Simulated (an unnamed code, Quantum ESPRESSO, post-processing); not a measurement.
Entries from a set of simulations; values are calculated unless marked as measured.

```xyz
16
Lattice="2.934 0.000 0.000 0.000 2.934 0.000 0.000 0.000 34.625" Properties=species:S:1:pos:R:3 pbc="T T T" subject="Ballistic transmission: vacuum gap of 3.5 Å between two Ag(100) faces" method="plane-wave DFT, LDA, GBRV ultrasoft pseudopotentials (and 3 further levels or steps)" program="Quantum ESPRESSO 7.5, the unnamed code and post-processing" settings_of_one_run="cutoff 40 Ry, smearing, Marzari-Vanderbilt smearing, smearing width 0.01 Ry, SCF threshold 1.00e-7 Ry, gbrv-lda-1.5 potentials, 8×8×1 k-mesh, mpi ranks 4, pools 4, omp threads 1" notes="The mean rests on 28 distinct points, the heaviest weighing 0.06, and the mesh was not tested, so even the second digit is unsure. The geometry is as built, not relaxed, and the leads are short. Semilocal functionals lack the image potential in a vacuum gap." conductance_from_t_at_the_fermi_level_a_cell="0.466 G₀" conductance_per_area="419 S/μm²" lead_channels_per_spin="0.92" the_same_conductance_by_dft="0.466 G₀"
Ag    0.000    0.000    0.000
Ag    1.467    1.467    2.075
Ag    0.000    0.000    4.150
Ag    1.467    1.467    6.225
Ag    0.000    0.000    8.300
Ag    1.467    1.467   10.375
Ag    0.000    0.000   12.450
Ag    1.467    1.467   14.525
Ag    0.000    0.000   18.025
Ag    1.467    1.467   20.100
Ag    0.000    0.000   22.175
Ag    1.467    1.467   24.250
Ag    0.000    0.000   26.325
Ag    1.467    1.467   28.400
Ag    0.000    0.000   30.475
Ag    1.467    1.467   32.550
```

Measured cost of this study's runs, whether or not they are used above (LDA, Ag, 16 atoms), on shared hosts:

| program | run | k-mesh | cutoff | hardware | wall time |
| --- | --- | --- | --- | --- | --- |
| unnamed code | SCF and transmission | 8×8×1 | 420 eV | 4 threads of Arm Neoverse V2 | 20 s |

Each time is that of one step. Some steps read the files of earlier runs, which need not all be listed here.

[Logs are printed without paths, hosts, clocks, repeated set-up lines and the standing remarks that a program may print on its own settings, such as how far it seeks lower states.]

[Hosts, paths, dates, database ids (printed as entryN), source tags and the programs' standing remarks are cut or masked in the printed files.]

[Maps of the electrostatic potential energy from the unnamed code leave out the sawtooth potential of an applied field or a dipole correction, so their vacuum need not be flat; planar profiles and work functions include it.]
